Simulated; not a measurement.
# CO on Ag(100): change of the work function

How does CO on the bridge site change the work function of Ag(100) as the layer fills?

Method: plane-wave DFT, PBEsol, built-in PAW, in the first sound run; inputs show where later runs differ.

## (1) The structure

The cell holds 4 atoms: 4 Ag. Cell: a = 2.892 Å, b = 2.892 Å, c = 24.135 Å, α = 90.0°, β = 90.0°, γ = 90.0°. Vacuum lies along c.

Structure file:

```cif
data_structure
_symmetry_space_group_name_H-M 'P 1'
_symmetry_Int_Tables_number 1
_cell_length_a 2.8921
_cell_length_b 2.8921
_cell_length_c 24.1350
_cell_angle_alpha 90.000
_cell_angle_beta 90.000
_cell_angle_gamma 90.000
_cell_volume 201.87
loop_
_atom_site_label
_atom_site_type_symbol
_atom_site_fract_x
_atom_site_fract_y
_atom_site_fract_z
_atom_site_occupancy
Ag1 Ag 0.50000 0.50000 0.37290 1
Ag2 Ag 0.00000 0.00000 0.45763 1
Ag3 Ag 0.50000 0.50000 0.54237 1
Ag4 Ag 0.00000 0.00000 0.62710 1
```

## (2) The clean slab

The bare slab comes first, as the zero from which every change is counted. The two lowest layers are held at bulk places and the upper ones relax. The dipole correction removes the false field that a one-sided slab makes across the periodic vacuum, so each face gets a flat vacuum level of its own.

File input.yaml:

```yaml
crystal:
  lattice:
    - [2.8920667351, 0.0, 0.0]
    - [0.0, 2.8920667351, 0.0]
    - [0.0, 0.0, 24.135]
  atoms:
    - { symbol: Ag, position: [0.5, 0.5, 0.3729024239] }
    - { symbol: Ag, position: [0.0, 0.0, 0.4576341413] }
    - { symbol: Ag, position: [0.5, 0.5, 0.5423658587] }
    - { symbol: Ag, position: [0.0, 0.0, 0.6270975761] }
kpoints:
  mp_grid: { grid: [10, 10, 1] }
hamiltonian:
  xc: pbesol
scf:
  occupations: { method: fermi_dirac, width: 0.1 }
  convergence: { dr2_threshold: 1.0e-08 }
efield:
  axis: 3
  dipole_correction: true
  ramp_position: 0.97
  ramp_width: 0.06
relax:
  f_tol: 0.02
  max_steps: 60
  constraints: [{ sites: [0, 1] }]
output:
  write_potential: true
  write_density: true
  volumetric_format: npy
```

Launch:

```console
dft run input.yaml --threads 4 --pin off --max-ram 12288MiB --backend cpu --events-out ev --progress --plain --runs-dir out
```

Numbers of over 12 decimals in the logs are rounded to 6 here.

The program printed:

```text
Engine: dft, aarch64-unknown-linux-gnu
Pseudopotentials: kind: paw
Pseudopotential: Ag, paw, valence charge 19, recommended cutoff 420 eV (normal), Ag.paw
Functional definition: PBEsol
  exchange = pbesol_x
  correlation = pbesol_c
Crystal: 4 atoms, lattice volume = 201.866 Å³
Basis set: ecut = 420 eV, 3917 PW (Γ), exchange–correlation on 40×40×324 points (8 copies of the dense FFT grid, shifted against one another)
Bands: 46, of which v1, the nominal top of the filled ones, is band 38 counted from 1 (37 counted from 0)
Symmetry: 8 space group operations
k-points: 21 of 100
Non-local potential: Ag, projectors of the file, l = 0: 3, l = 1: 2, l = 2: 2, l = 3: 1
PAW form: soft (Blöchl's): semilocal exchange-correlation on the pseudo side does not see the compensation charge
PAW frozen core: Ag, regenerated for the run's functional, and the local potential with it (the file was generated under x = pbe(κ = 0.804, μ = 0.219515), c = pbe(β = 0.066725))
PAW one-centre angular grid: Ag, 590 points (default); XC on 64 Gauss nodes
Initial density: superposition of atomic densities (neutral atoms: chi_scale 0, normalization atom), corrected by the library's trained network
Initial wavefunctions: pseudopotential atomic-orbital guess
Functional: x = pbesol(κ = 0.804, μ = 0.123457), c = pbesol(β = 0.046)
SCF iter   1: F=—  HF=-30087.815637 eV  |F-HF|=—  |Δ(HF+E_count)|=         —  Δρ=5.09e-3  dr2=4.87e-2  ethr=1.77e-3  p=0.000 e·Å  D=3.51e-13 V/Å  ΔV_dip=-0.00 eV  dr2_dipole=7.29e-9  V_vac-E_F(+/−)=4.30/4.30 eV  ⟨swp⟩=8.1  Hψ=4206  notcnv=0  defer=5
efield: sawtooth ramp at fractional position 0.9700 (set: `efield.ramp_position`, or a place that a band, a saddle search or an elastic batch's reference lends), width 0.0600; the density the first Hamiltonian is built on has a dipole p = 0.000 e·Å; the dipole correction subtracts the counter field D = 3.51e-13 V/Å, which shifts the + side's vacuum level by -0.00 eV against the − side's; the planar-averaged density in the ramp window peaks in size at 4.8e-6 e/Å³
preconditioner: auto → LDOS  [insulator: Δε(μ)=0.284 eV  Ē_g=8.923 eV  σ=0.100 eV  W_gap=0.52  n_scr=44 (ndim 8)  ℏωp=17.3 eV  f_vac=0.610  D(μ)=0.92/eV (n_scr^D=6)  ε∞_Penn≈4.8  β→1.0]
SCF iter   2: F=—  HF=-30087.838836 eV  |F-HF|=—  |Δ(HF+E_count)|=   2.32e-2  Δρ=8.25e-3  dr2=1.11e-1  ethr=6.41e-5  p=-0.000 e·Å  D=-8.77e-7 V/Å  ΔV_dip=0.00 eV  dr2_dipole=2.22e-8  V_vac-E_F(+/−)=4.34/4.34 eV  ⟨swp⟩=2.5  Hψ=2077  notcnv=0  defer=38
SCF iter   3: F=—  HF=-30087.805204 eV  |F-HF|=—  |Δ(HF+E_count)|=   3.36e-2  Δρ=6.05e-4  dr2=6.54e-4  ethr=6.41e-5  p=0.000 e·Å  D=1.58e-6 V/Å  ΔV_dip=-0.00 eV  dr2_dipole=3.23e-9  V_vac-E_F(+/−)=4.31/4.31 eV  ⟨swp⟩=2.0  Hψ=1856  notcnv=0  defer=38
SCF iter   4: F=—  HF=-30087.804922 eV  |F-HF|=—  |Δ(HF+E_count)|=   2.82e-4  Δρ=1.80e-4  dr2=7.67e-5  ethr=8.61e-7  p=0.000 e·Å  D=1.42e-6 V/Å  ΔV_dip=-0.00 eV  dr2_dipole=5.06e-10  V_vac-E_F(+/−)=4.31/4.31 eV  ⟨swp⟩=3.6  Hψ=2092  notcnv=0  defer=38
SCF iter   5: F=—  HF=-30087.804923 eV  |F-HF|=—  |Δ(HF+E_count)|=   6.44e-7  Δρ=3.86e-5  dr2=2.70e-6  ethr=1.01e-7  p=0.000 e·Å  D=1.11e-6 V/Å  ΔV_dip=-0.00 eV  dr2_dipole=3.30e-11  V_vac-E_F(+/−)=4.31/4.31 eV  ⟨swp⟩=2.0  Hψ=1380  notcnv=0  defer=38
SCF iter   6: F=—  HF=-30087.804924 eV  |F-HF|=—  |Δ(HF+E_count)|=   7.50e-7  Δρ=8.73e-6  dr2=2.72e-7  ethr=3.55e-9  p=0.000 e·Å  D=4.73e-7 V/Å  ΔV_dip=-0.00 eV  dr2_dipole=2.17e-12  V_vac-E_F(+/−)=4.31/4.31 eV  ⟨swp⟩=2.4  Hψ=1581  notcnv=0  defer=36
SCF iter   7: F=—  HF=-30087.804924 eV  |F-HF|=—  |Δ(HF+E_count)|=   2.47e-8  Δρ=3.09e-6  dr2=1.98e-8  ethr=3.58e-10  p=0.000 e·Å  D=2.15e-7 V/Å  ΔV_dip=-0.00 eV  dr2_dipole=2.59e-13  V_vac-E_F(+/−)=4.31/4.31 eV  ⟨swp⟩=2.0  Hψ=1388  notcnv=0  defer=36
SCF iter   8: F=-30087.804924 eV  HF=-30087.804924 eV  |F-HF|=5.53e-9  |Δ(HF+E_count)|=   1.88e-8  Δρ=1.04e-6  dr2=2.46e-9  ethr=1.32e-11  p=0.000 e·Å  D=8.09e-8 V/Å  ΔV_dip=-0.00 eV  dr2_dipole=7.99e-16  V_vac-E_F(+/−)=4.31/4.31 eV  ⟨swp⟩=8.8  Hψ=5722  notcnv=0
SCF 1 converged in 8 iterations: F = -30087.804924 eV  dr2 = 2.46e-9
  greatest PAW one-centre occupation: 1.001 electrons in one spin orbital (limit 2), on the Ag atom at site 1 (counted from 0), in its partial waves of l = 0
relax step   1: F+E_penalty+E_count = -30087.80492360 eV  Δ(F+E_penalty+E_count) = +0.000e0 eV  max|allowed force component| = 2.758e-1 eV/Å  Δτ_max = 0.0000 Å  (8 SCF iters, accepted)
Initial density: handed on by an earlier stage of this run
Initial wavefunctions: those handed on with the density
iter 1 solved again at ethr=5.68e-5 eV; its pass at ethr=3.10e-3 eV (dr2=4.32e-2 eV) is discarded
SCF iter   1: F=—  HF=-30087.830184 eV  |F-HF|=—  |Δ(HF+E_count)|=         —  Δρ=4.61e-3  dr2=4.59e-2  ethr=5.68e-5  p=0.000 e·Å  D=1.68e-7 V/Å  ΔV_dip=-0.00 eV  dr2_dipole=9.17e-4  V_vac-E_F(+/−)=4.29/4.29 eV  ⟨swp⟩=2.0  Hψ=4006  notcnv=0  defer=33
efield: sawtooth ramp at fractional position 0.9700 (set: `efield.ramp_position`, or a place that a band, a saddle search or an elastic batch's reference lends), width 0.0600; the density the first Hamiltonian is built on has a dipole p = 0.000 e·Å; the dipole correction subtracts the counter field D = 1.68e-7 V/Å, which shifts the + side's vacuum level by -0.00 eV against the − side's; the planar-averaged density in the ramp window peaks in size at 3.8e-7 e/Å³
preconditioner: auto → LDOS  [metal: Δε(μ)=0.169 eV  Ē_g=9.085 eV  σ=0.100 eV  W_gap=0.35  n_scr=44 (ndim 8)  ℏωp=17.3 eV  f_vac=0.618  D(μ)=0.86/eV (n_scr^D=6)  β→1.0]
SCF iter   2: F=—  HF=-30087.834584 eV  |F-HF|=—  |Δ(HF+E_count)|=   4.40e-3  Δρ=5.51e-3  dr2=7.40e-2  ethr=5.68e-5  p=-0.004 e·Å  D=-3.31e-3 V/Å  ΔV_dip=0.08 eV  dr2_dipole=1.29e-3  V_vac-E_F(+/−)=4.40/4.32 eV  ⟨swp⟩=2.1  Hψ=1820  notcnv=0  defer=33
SCF iter   3: F=—  HF=-30087.815420 eV  |F-HF|=—  |Δ(HF+E_count)|=   1.92e-2  Δρ=8.02e-4  dr2=1.33e-3  ethr=5.68e-5  p=0.001 e·Å  D=9.51e-4 V/Å  ΔV_dip=-0.02 eV  dr2_dipole=1.21e-4  V_vac-E_F(+/−)=4.28/4.30 eV  ⟨swp⟩=2.0  Hψ=1818  notcnv=0  defer=33
SCF iter   4: F=—  HF=-30087.815300 eV  |F-HF|=—  |Δ(HF+E_count)|=   1.20e-4  Δρ=4.41e-4  dr2=4.14e-4  ethr=1.75e-6  p=0.001 e·Å  D=1.12e-3 V/Å  ΔV_dip=-0.03 eV  dr2_dipole=1.30e-5  V_vac-E_F(+/−)=4.28/4.30 eV  ⟨swp⟩=2.2  Hψ=1800  notcnv=0  defer=38
SCF iter   5: F=—  HF=-30087.815243 eV  |F-HF|=—  |Δ(HF+E_count)|=   5.69e-5  Δρ=1.77e-4  dr2=6.05e-5  ethr=5.45e-7  p=0.001 e·Å  D=1.10e-3 V/Å  ΔV_dip=-0.03 eV  dr2_dipole=7.65e-7  V_vac-E_F(+/−)=4.28/4.30 eV  ⟨swp⟩=2.0  Hψ=1267  notcnv=0  defer=38
SCF iter   6: F=—  HF=-30087.815261 eV  |F-HF|=—  |Δ(HF+E_count)|=   1.89e-5  Δρ=5.99e-5  dr2=6.41e-6  ethr=7.96e-8  p=0.001 e·Å  D=1.16e-3 V/Å  ΔV_dip=-0.03 eV  dr2_dipole=5.27e-8  V_vac-E_F(+/−)=4.27/4.30 eV  ⟨swp⟩=2.0  Hψ=1388  notcnv=0  defer=38
SCF iter   7: F=—  HF=-30087.815229 eV  |F-HF|=—  |Δ(HF+E_count)|=   3.24e-5  Δρ=9.58e-6  dr2=1.91e-7  ethr=8.44e-9  p=0.001 e·Å  D=1.18e-3 V/Å  ΔV_dip=-0.03 eV  dr2_dipole=8.09e-9  V_vac-E_F(+/−)=4.27/4.30 eV  ⟨swp⟩=2.0  Hψ=1678  notcnv=0  defer=39
SCF iter   8: F=—  HF=-30087.815229 eV  |F-HF|=—  |Δ(HF+E_count)|=   7.21e-8  Δρ=4.14e-6  dr2=3.56e-8  ethr=2.52e-10  p=0.001 e·Å  D=1.19e-3 V/Å  ΔV_dip=-0.03 eV  dr2_dipole=5.25e-10  V_vac-E_F(+/−)=4.27/4.30 eV  ⟨swp⟩=2.5  Hψ=1752  notcnv=0  defer=38
SCF iter   9: F=-30087.815229 eV  HF=-30087.815229 eV  |F-HF|=2.34e-9  |Δ(HF+E_count)|=   5.09e-9  Δρ=7.85e-7  dr2=1.40e-9  ethr=1.32e-11  p=0.001 e·Å  D=1.19e-3 V/Å  ΔV_dip=-0.03 eV  dr2_dipole=4.25e-11  V_vac-E_F(+/−)=4.27/4.30 eV  ⟨swp⟩=9.0  Hψ=6035  notcnv=0
SCF 2 converged in 9 iterations: F = -30087.815229 eV  dr2 = 1.40e-9
  greatest PAW one-centre occupation: 1.001 electrons in one spin orbital (limit 2), on the Ag atom at site 2 (counted from 0), in its partial waves of l = 0
relax step   2: F+E_penalty+E_count = -30087.81522916 eV  Δ(F+E_penalty+E_count) = -1.031e-2 eV  max|allowed force component| = 1.541e-1 eV/Å  Δτ_max = 0.1959 Å  (9 SCF iters, accepted)
SCF iter   1: F=—  HF=-30087.822083 eV  |F-HF|=—  |Δ(HF+E_count)|=         —  Δρ=1.70e-3  dr2=5.54e-3  ethr=8.33e-5  p=0.001 e·Å  D=1.19e-3 V/Å  ΔV_dip=-0.03 eV  dr2_dipole=1.63e-6  V_vac-E_F(+/−)=4.28/4.31 eV  ⟨swp⟩=4.4  Hψ=2646  notcnv=0  defer=39
efield: sawtooth ramp at fractional position 0.9700 (set: `efield.ramp_position`, or a place that a band, a saddle search or an elastic batch's reference lends), width 0.0600; the density the first Hamiltonian is built on has a dipole p = 0.001 e·Å; the dipole correction subtracts the counter field D = 1.19e-3 V/Å, which shifts the + side's vacuum level by -0.03 eV against the − side's; the planar-averaged density in the ramp window peaks in size at 4.2e-7 e/Å³
preconditioner: auto → LDOS  [metal: Δε(μ)=0.195 eV  Ē_g=9.062 eV  σ=0.100 eV  W_gap=0.39  n_scr=44 (ndim 8)  ℏωp=17.3 eV  f_vac=0.616  D(μ)=0.86/eV (n_scr^D=6)  β→1.0]
SCF iter   2: F=—  HF=-30087.822182 eV  |F-HF|=—  |Δ(HF+E_count)|=   9.90e-5  Δρ=1.69e-3  dr2=9.25e-3  ethr=7.29e-6  p=0.003 e·Å  D=2.75e-3 V/Å  ΔV_dip=-0.07 eV  dr2_dipole=1.01e-3  V_vac-E_F(+/−)=4.24/4.30 eV  ⟨swp⟩=2.5  Hψ=2029  notcnv=0  defer=37
SCF iter   3: F=—  HF=-30087.820228 eV  |F-HF|=—  |Δ(HF+E_count)|=   1.95e-3  Δρ=4.77e-4  dr2=5.05e-4  ethr=7.29e-6  p=0.001 e·Å  D=9.29e-4 V/Å  ΔV_dip=-0.02 eV  dr2_dipole=4.41e-5  V_vac-E_F(+/−)=4.28/4.31 eV  ⟨swp⟩=2.0  Hψ=1573  notcnv=0  defer=37
SCF iter   4: F=—  HF=-30087.820179 eV  |F-HF|=—  |Δ(HF+E_count)|=   4.94e-5  Δρ=3.41e-4  dr2=2.33e-4  ethr=6.65e-7  p=0.001 e·Å  D=1.00e-3 V/Å  ΔV_dip=-0.02 eV  dr2_dipole=4.56e-6  V_vac-E_F(+/−)=4.28/4.30 eV  ⟨swp⟩=2.0  Hψ=1684  notcnv=0  defer=37
SCF iter   5: F=—  HF=-30087.820129 eV  |F-HF|=—  |Δ(HF+E_count)|=   5.00e-5  Δρ=1.01e-4  dr2=2.42e-5  ethr=3.07e-7  p=0.001 e·Å  D=9.46e-4 V/Å  ΔV_dip=-0.02 eV  dr2_dipole=6.66e-7  V_vac-E_F(+/−)=4.28/4.30 eV  ⟨swp⟩=2.0  Hψ=1320  notcnv=0  defer=37
SCF iter   6: F=—  HF=-30087.820134 eV  |F-HF|=—  |Δ(HF+E_count)|=   5.03e-6  Δρ=3.11e-5  dr2=1.82e-6  ethr=3.19e-8  p=0.001 e·Å  D=9.13e-4 V/Å  ΔV_dip=-0.02 eV  dr2_dipole=3.91e-10  V_vac-E_F(+/−)=4.28/4.30 eV  ⟨swp⟩=2.0  Hψ=1465  notcnv=0  defer=37
SCF iter   7: F=—  HF=-30087.820133 eV  |F-HF|=—  |Δ(HF+E_count)|=   6.13e-7  Δρ=4.25e-6  dr2=4.37e-8  ethr=2.39e-9  p=0.001 e·Å  D=9.01e-4 V/Å  ΔV_dip=-0.02 eV  dr2_dipole=3.93e-10  V_vac-E_F(+/−)=4.28/4.30 eV  ⟨swp⟩=2.0  Hψ=1639  notcnv=0  defer=37
SCF iter   8: F=-30087.820133 eV  HF=-30087.820133 eV  |F-HF|=7.06e-10  |Δ(HF+E_count)|=   4.19e-9  Δρ=1.17e-6  dr2=3.06e-9  ethr=1.32e-11  p=0.001 e·Å  D=8.96e-4 V/Å  ΔV_dip=-0.02 eV  dr2_dipole=4.25e-11  V_vac-E_F(+/−)=4.28/4.30 eV  ⟨swp⟩=9.1  Hψ=6268  notcnv=0
SCF 3 converged in 8 iterations: F = -30087.820133 eV  dr2 = 3.06e-9
relax step   3: F+E_penalty+E_count = -30087.82013307 eV  Δ(F+E_penalty+E_count) = -4.904e-3 eV  max|allowed force component| = 4.717e-3 eV/Å  Δτ_max = 0.0708 Å  (8 SCF iters, accepted)
NSCF: frozen V_eff on 21 k-points
the band table was solved once a step of the walk had ended and its energy, with any forces and stress, was formed, with the checks that follow a solve (5247 applications of the Hamiltonian). They found nothing against the state; the energy, forces and stress were not computed again (output.eigenvalues in the input reference)
SCF converged after 8 iterations
Free energy (F): -30087.820133 eV
Harris-Foulkes:  -30087.820133 eV  (|F-HF|=7.06e-10)
Internal energy: -30087.788557 eV  (E = F + TS)
E sigma→0 (E₀):  -30087.804345 eV
Entropy (-TS):   -0.031576 eV (-7.894 meV/atom)
Fermi energy:    3.011413 eV
Dipole field:    D = 0.000887 V/Å  (p = 0.000990 e·Å, saw-weighted, corrected)
Work function:   Φ+ = 4.2801 eV   Φ− = 4.3015 eV
Levels:          The Fermi level and band energies are counted from a zero that moves with the ramp; work functions are not
--- Per-component energies (eV) ---
  E_band       = -2017.641720
  E_kinetic    = 2108.689308
  E_local      = -123340.741819  (includes V_loc(G=0)·N_el)
  E_nonlocal   = 331.698924
  E_hartree    = 60732.395733
  E_xc         = -732.360508
  E_vxc        = -934.215615  (∫ρ·V_xc dr)
  E_paw        = -15339.964823  (= ΣΔE_a)
  E_vpaw       = -1647.868959  (= ΣTr[D̂ρ^β])
  E_aug_tail   = 0.001197  (compensation charges beyond the density's cutoff)
  E_efield     = 0.000000  (sawtooth field / dipole correction)
  E_vefield    = 0.002768  (∫n·V_field dr)
  E_ewald      = 46151.202475
  E_core_change = 1.290956  (= ΣΔE_core)
  E_smearing   = -0.031576  (= −TS)
  E_closure    = 0.000000  (closes the sum)
  Σ components = -30087.820133   (vs F -30087.820133, Δ=0.00e0)
--- Forces (eV/Å), atoms counted from 1 ---
  atom   1  Ag    -0.00000000     0.00000000     0.26779936
  atom   2  Ag    -0.00000000     0.00000000    -0.27068291
  atom   3  Ag    -0.00000000     0.00000000     0.00471733
  atom   4  Ag     0.00000000     0.00000000    -0.00181952
  max |Σ_I F_I| component: 1.43e-5 eV/Å
--- Band table (eV; the first three rows and the last of 21) ---
  k-point 0: bands = [... 34 lower, -0.0466, 0.0581, 0.1441, 0.1441, 0.3516, 2.8233, 4.3964, 7.2057, ... 4 higher]
  k-point 1: bands = [... 34 lower, -0.1969, -0.1449, 0.0019, 0.1741, 0.7533, 3.1188, 4.7916, 7.3939, ... 4 higher]
  k-point 2: bands = [... 34 lower, -0.2717, -0.2637, 0.0117, 0.1576, 1.4083, 3.8636, 5.7658, 7.9568, ... 4 higher]
  k-point 20: bands = [... 34 lower, 0.4552, 0.5082, 5.2505, 5.2505, 7.3211, 7.3211, 9.7312, 9.7551, ... 4 higher]
--- Relaxed structure (3 steps of the walk, 3 accepted, 0 SCFs on fresh bases) ---
  F+E_penalty+E_count = -30087.82013307 eV   max|allowed force component| = 4.717e-3 eV/Å
  atoms:
    - { symbol: Ag, position: [0.5, 0.5, 0.3729024239] }
    - { symbol: Ag, position: [0.0, 0.0, 0.4576341413] }
    - { symbol: Ag, position: [0.5, 0.5, 0.540743] }
    - { symbol: Ag, position: [0, 0.0, 0.621916] }
```

Elapsed: 15 s, on 4 threads of Arm Neoverse V1, shared host; peak memory 0.54 GiB; 54 s of CPU time.

The steps of the relaxation:

```tsv
step	energy less that of the first step (eV)	largest force component (eV/Å)
1	0.0000	0.2758
2	-0.0103	0.1541
3	-0.0152	0.0047
```

The run keeps the 8 symmetry operations that it works with, so distortions that break them were not tested.

The atoms that moved most (Å):

```tsv
atom	dx	dy	dz	length
Ag4	0.000	0.000	-0.125	0.125
Ag3	0.000	0.000	-0.039	0.039
```

Final coordinates:

```xyz
4
Lattice="2.8921 0.0000 0.0000 0.0000 2.8921 0.0000 0.0000 0.0000 24.1350" Properties=species:S:1:pos:R:3
Ag    1.4460    1.4460    9.0000
Ag    0.0000    0.0000   11.0450
Ag    1.4460    1.4460   13.0508
Ag    0.0000    0.0000   15.0100
```

This step gave:

```
energy at zero smearing        : -30087.8043 eV
work function, upper face      : 4.280 eV
work function, lower face      : 4.302 eV
dipole along the normal        : 9.90e-4 e·Å
step between the vacuum levels : -0.02142 eV
```

Running mean over 2.045 Å of the planar mean; the ramp of the sawtooth is left out. Electron's electrostatic potential energy less the Fermi level against z:

```tsv
z (Å)	electron's electrostatic potential energy less the Fermi level (eV)
3.0	4.30
3.5	4.30
4.0	4.30
4.5	4.30
5.0	4.30
5.5	4.29
6.0	4.26
6.5	4.14
7.0	3.72
7.5	2.04
8.0	-1.17
8.5	-4.23
9.0	-5.58
9.5	-5.83
10.0	-5.89
10.5	-5.94
11.0	-6.01
11.5	-6.15
12.0	-6.24
12.5	-6.20
13.0	-6.14
13.5	-6.37
14.0	-6.51
14.5	-6.30
15.0	-5.74
15.5	-4.33
16.0	-1.26
16.5	1.96
17.0	3.68
17.5	4.12
18.0	4.24
18.5	4.27
19.0	4.28
19.5	4.28
20.0	4.28
20.5	4.28
21.0	4.28
```

The relaxation took 3 steps and lowered the energy by 0.015 eV; the largest force on the free atoms ends at 0.0047 eV/Å.

The work function of the upper face is 4.28 eV.

[end of part 1 of 5]

[Logs are printed without paths, hosts, clocks, repeated set-up lines and the standing remarks that a program may print on its own settings, such as how far it seeks lower states.]

[Hosts, paths, dates, database ids (printed as entryN), source tags and the programs' standing remarks are cut or masked in the printed files.]

[Maps of the electrostatic potential energy from the program leave out the sawtooth potential of an applied field or a dipole correction, so their vacuum need not be flat; planar profiles and work functions include it.]
